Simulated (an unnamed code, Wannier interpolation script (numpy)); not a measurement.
# Is honeycomb InBi sheet capped with H on both sides topological?

Do the filled bands of honeycomb InBi sheet capped with H on both sides carry a topological index?

Program: the unnamed code. Level of theory: PBE, plane waves, spinors with spin–orbit coupling. Results are calculated unless marked as measured.

### Step 1. Starting point

The cell holds 4 atoms: 1 In, 1 Bi and 2 H. Cell: a = 5.160 Å, b = 5.160 Å, c = 17.120 Å, α = 90.0°, β = 90.0°, γ = 120.0°. own sheet built from covalent radii, 13 A of vacuum; start for a relaxation. Vacuum lies along c.

 

### Step 2. Coarse relaxation

The built sheet is only a guess, so atoms and in-plane cell are relaxed first, cheaply: no spin–orbit coupling and a coarse mesh. The height of the cell is held.

File input.yaml:

```yaml
crystal:
  lattice:
    - [5.159978, 0.0, 0.0]
    - [-2.579989, 4.468672, 0.0]
    - [0.0, 0.0, 17.12]
  atoms:
    - { symbol: In, position: [0.33333333, 0.66666667, 0.51839953] }
    - { symbol: Bi, position: [0.66666667, 0.33333333, 0.4833528] }
    - { symbol: H, position: [0.33333333, 0.66666667, 0.61945093] }
    - { symbol: H, position: [0.66666667, 0.33333333, 0.37879673] }
kpoints:
  mp_grid: { grid: [4, 4, 1] }
scf:
  occupations: { method: fermi_dirac, width: 0.05 }
  max_iter: 100
hamiltonian:
  xc: pbe
relax:
  adjacent_minimum: "off"
  f_tol: 0.05
  max_steps: 40
  cell: { fix: [c, alpha, beta] }
```

On the command line:

```
> dft run input.yaml --threads 4 --pin off --max-ram 10240MiB --backend cpu --events-out ev --progress --plain --runs-dir out
```

Numbers of over 12 decimals in the logs are rounded to 6 here.

Output:

```text
Engine: dft, x86_64-unknown-linux-gnu
Pseudopotentials: kind: paw
Pseudopotential: In, paw, valence charge 13, recommended cutoff 420 eV (normal), In.paw
Pseudopotential: Bi, paw, valence charge 15, recommended cutoff 420 eV (normal), Bi.paw
Pseudopotential: H, paw, valence charge 1, recommended cutoff 420 eV (normal), H.paw
Functional definition: PBE
  parameter kappa = 0.804
[...]
cell:  # Å, volume = 357.9488 Å³
    - [4.913526, -1.824109048811817e-17, 0]
    - [-2.456763, 4.255239, 0]
    - [0, 0, 17.12]
  atoms:
    - { symbol: In, position: [0.333333, 0.666667, 0.525036] }
    - { symbol: Bi, position: [0.666667, 0.333333, 0.476210] }
    - { symbol: H, position: [0.333333, 0.666667, 0.627280] }
    - { symbol: H, position: [0.666667, 0.333333, 0.371474] }
[key lines of the parts left out:]
SCF converged after 7 iterations
Free energy (F): -18024.867736 eV
Fermi energy:    -2.434079 eV
P = ⅓ Tr σ = -0.0042 GPa (-0.042 kbar)
```

Wall time 11 s (4 threads of Intel Xeon Platinum 8488C (Sapphire Rapids), shared host); peak memory 0.72 GiB.

Relaxation path:

| step | energy less that of the first step (eV) | largest force component (eV/Å) | pressure (GPa) | volume (Å³) |
| --- | --- | --- | --- | --- |
| 1 | 0.0000 | 0.3776 | -0.21 | 394.76 |
| 2 | -0.0210 | 0.5328 | -0.49 | 382.90 |
| 3 | -0.0762 | 0.0616 | -0.30 | 379.02 |
| 4 | -0.0985 | 0.0818 | -0.12 | 368.02 |
| 5 | -0.1063 | 0.0725 | 0.01 | 358.46 |
| 6 | -0.1068 | 0.0036 | 0.00 | 357.95 |
| 7* | -0.1039 | 0.0042 | 0.00 | 357.95 |

Relaxation steps marked * repeat the geometry before them on a plane-wave basis chosen anew for their cell, so energy and pressure can jump there.

Forces are held to the 6 operations that the run works with; a distortion that breaks them can't arise in this run.

| cell as run | before | after | change |
| --- | --- | --- | --- |
| a (Å) | 5.160 | 4.914 | -4.8 % |
| b (Å) | 5.160 | 4.914 | -4.8 % |

The atoms that moved most (Å, along periodic axes as changes of fractional coordinates times the final cell, across vacuum about the mean position):

| atom | dx | dy | dz | length |
| --- | --- | --- | --- | --- |
| H3 | 0.000 | 0.000 | 0.134 | 0.134 |
| H4 | 0.000 | 0.000 | -0.125 | 0.125 |
| Bi2 | 0.000 | 0.000 | -0.122 | 0.122 |
| In1 | 0.000 | 0.000 | 0.114 | 0.114 |

### Step 3. Relaxation

A finer mesh and a tighter force limit carry the relaxation on; a new start also renews the basis for the changed cell.

File input.yaml:

```yaml
crystal:
  lattice:
    - [4.9135262771, 0.0, 0.0]
    - [-2.4567631386, 4.2552385782, 0.0]
    - [0.0, 0.0, 17.12]
  atoms:
    - { symbol: In, position: [0.3333333333, 0.6666666667, 0.5250360957] }
    - { symbol: Bi, position: [0.6666666667, 0.3333333333, 0.4762102314] }
    - { symbol: H, position: [0.3333333333, 0.6666666667, 0.627279874] }
    - { symbol: H, position: [0.6666666667, 0.3333333333, 0.3714737888] }
kpoints:
  mp_grid: { grid: [6, 6, 1] }
scf:
  occupations: { method: fermi_dirac, width: 0.05 }
  max_iter: 100
hamiltonian:
  xc: pbe
relax:
  adjacent_minimum: "off"
  f_tol: 0.01
  max_steps: 60
  cell: { fix: [c, alpha, beta] }
```

Output:

```text
[...]
Crystal: 4 atoms, lattice volume = 357.949 Å³
Basis set: ecut = 420 eV, 6999 PW (Γ), exchange–correlation on 72×72×240 points (8 copies of the dense FFT grid, shifted against one another)
Bands: 19, of which v1, the nominal top of the filled ones, is band 15 counted from 1 (14 counted from 0)
Symmetry: 6 space group operations
[...]
k-points: 7 of 36 (time reversal used)
[...]
--- Relaxed structure (3 steps of the walk, 2 accepted, 1 SCFs on fresh bases) ---
[...]
cell:  # Å, volume = 356.1567 Å³
    - [4.901211, 2.8795268415555318e-11, 0]
    - [-2.450605, 4.244573, 0]
    - [0, 0, 17.12]
  atoms:
    - { symbol: In, position: [0.333333, 0.666667, 0.525490] }
    - { symbol: Bi, position: [0.666667, 0.333333, 0.475728] }
    - { symbol: H, position: [0.333333, 0.666667, 0.627776] }
    - { symbol: H, position: [0.666667, 0.333333, 0.371006] }
[key lines of the parts left out:]
SCF converged after 5 iterations
Free energy (F): -18024.935404 eV
Fermi energy:    -2.412077 eV
P = ⅓ Tr σ = -0.0308 GPa (-0.308 kbar)
```

Elapsed: 3.6 s, on 4 threads; peak memory 0.74 GiB; 13 s of CPU time.

The steps of the relaxation:

| step | energy less that of the first step (eV) | largest force component (eV/Å) | pressure (GPa) | volume (Å³) |
| --- | --- | --- | --- | --- |
| 1 | 0.0000 | 0.0168 | -0.04 | 357.95 |
| 2 | 0.0020 | 0.1221 | -0.09 | 355.64 |
| 3 | -0.0009 | 0.0081 | -0.03 | 356.16 |
| 4* | -0.0007 | 0.0082 | -0.03 | 356.16 |

Relaxation steps marked * repeat the geometry before them on a plane-wave basis chosen anew for their cell, so energy and pressure can jump there. Relaxation step 2 was tried and not accepted.

Forces are held to the 6 operations that the run works with; a distortion that breaks them can't arise in this run.

| cell as run | before | after | change |
| --- | --- | --- | --- |
| a (Å) | 4.914 | 4.901 | -0.3 % |
| b (Å) | 4.914 | 4.901 | -0.3 % |

The relaxations use PAW potentials, the runs below norm-conserving ones.

### Step 4. SCF on spinors, the unnamed code

Spin–orbit coupling can change the order of the bands, so the run uses two-component states.

File input.yaml:

```yaml
crystal:
  lattice:
    - [4.9012107559, 0.0, 0.0]
    - [-2.450605378, 4.2445730239, 0.0]
    - [0.0, 0.0, 17.12]
  atoms:
    - { symbol: In, position: [0.3333333333, 0.6666666667, 0.525490123] }
    - { symbol: Bi, position: [0.6666666667, 0.3333333333, 0.4757278919] }
    - { symbol: H, position: [0.3333333333, 0.6666666667, 0.6277760084] }
    - { symbol: H, position: [0.6666666667, 0.3333333333, 0.3710059666] }
kpoints:
  mp_grid: { grid: [5, 5, 1] }
  band_path:
    path:
      - [0.0, 0.0, 0.0]
      - [0.5, 0.0, 0.0]
      - [0.3333333333, 0.3333333333, 0.0]
      - [0.0, 0.0, 0.0]
    npoints: 15
scf:
  occupations: { method: fermi_dirac, width: 0.05 }
  n_extra_bands: 12
  max_iter: 120
hamiltonian:
  xc: pbe
  pseudopotentials: { kind: nc_fr }
magnetization:
  noncollinear: true
  spin_orbit: true
basis:
  ecutwfc: 780.0
output:
  write_bands: true
  eigenvalues: true
checkpoint:
  write: ck
```

Output:

```text
Warning: basis.ecutwfc = 780 eV is below the records' recommended 979.609905 eV, and the density's cutoff is lower with it unless basis.ecutrho_ratio is high enough to keep the records' density cutoff: compare with a run at a higher cutoff
[...]
k-point 0: bands = [... 26 lower, -3.1458, -3.1458, -2.2468, -2.2468, -1.9641, -1.9641, 0.9053, 0.9053, ... 8 higher]
  k-point 1: bands = [... 26 lower, -4.0262, -3.8428, -2.9289, -2.8939, -0.8320, -0.7650, 0.7880, 0.8762, ... 8 higher]
  k-point 2: bands = [... 26 lower, -4.3671, -4.2249, -3.3958, -3.3905, -0.8069, -0.7848, 0.9427, 0.9860, ... 8 higher]
  k-point 4: bands = [... 26 lower, -4.5493, -4.2880, -4.0361, -3.8910, 0.1553, 0.4634, 0.9307, 1.4043, ... 8 higher]
[key lines of the parts left out:]
SCF converged after 9 iterations
Magnetization: |M| = 0.0000 μB,  M = (+0.0000, +0.0000, +0.0000) μB
Free energy (F): -4059.572431 eV
Fermi energy:    -2.105418 eV
```

Wall time 38 s (4 threads); peak memory 2.9 GiB; 2.5 min of CPU time.

This step gave:

* Fermi energy: -2.105 eV
* gap, the smaller of mesh and path: 0.282 eV

The run, held to time reversal, converged; its Fermi energy lies at -2.11 eV on this program's zero.

The cutoff lies under the one recommended for these potentials, to save time; total energies need not be converged at it.

### Step 5. Topological invariants

The run restarts from the converged density, follows the filled states over planes of the zone, and reads parities where the symmetry of the state allows it.

input.yaml, the sections that differ from step 4:

```yaml
kpoints:
  mp_grid: { grid: [5, 5, 1] }
checkpoint:
  read: ck
output:
  topological_invariants: true
# crystal, scf, hamiltonian, magnetization, basis: as in step 4
```

Output:

```text
[...]
Crystal: 4 atoms, lattice volume = 356.157 Å³
Basis set: ecut = 780 eV, 17609 PW (Γ)
Bands: 42, of which v1, the nominal top of the filled ones, is band 30 counted from 1 (29 counted from 0)
Symmetry: 6 space group operations + 6 with time reversal
[...]
k-points: 5 of 25 (time reversal used)
[...]
--- Topological invariants of the lowest 30 bands, as many as the electrons (of this functional, at the state reached) ---
  two sampled axes: the sheet's index is ν = 1
  bands 30 and 31 are separated throughout the plane, as estimated from the states at the SCF's k-points
  smallest direct gap kept (no minimum is searched for): 0.2827 eV, known to 2.3e-4 eV, at k = (0.0000, 0.0000, 0.0000) in reciprocal vectors
  plane       ν
  k3 = 0      1
[key lines of the parts left out:]
Converged-ψ floor refinement (derivative, response, wavefunction or occupation consumer): ⟨swp⟩=7.8  Hψ=1802  notcnv=0
SCF converged after 3 iterations
Magnetization: |M| = 0.0000 μB,  M = (+0.0000, +0.0000, +0.0000) μB
Free energy (F): -4059.572431 eV
Fermi energy:    -2.105445 eV
```

Run time: 23 s. Hardware: 4 threads; peak memory 2.5 GiB; 86 s of CPU time.

Planes of the zone:

| normal | place | result |
| --- | --- | --- |
| b3 | centre | ν = 1 |

The Z₂ index is 1: the filled bands are those of a quantum spin Hall system, with protected edge states across the direct gap.

### Step 6. Summary of results

```yaml
direct_gap_between_filled_and_empty_bands: open
z_index_of_the_sheet: 1
```

The Z₂ index is 1: the filled bands are those of a quantum spin Hall system, with protected edge states across the direct gap. Semilocal functionals can invert narrow gaps falsely.

[Logs and program files are shortened in this print: banners, set-up blocks, solver, clock and traceback lines can be left out without a mark of their own.]

[Logs are printed without paths, hosts, clocks, repeated set-up lines and the standing remarks that a program may print on its own settings, such as how far it seeks lower states.]

[Hosts, paths, dates, database ids (printed as entryN), source tags and the programs' standing remarks are cut or masked in the printed files.]

[Where a cell is said to come from a database of computed structures, the database is the Materials Project.]

[Lattice constants of own cells that a recipe calls measured were typed without a cited source.]
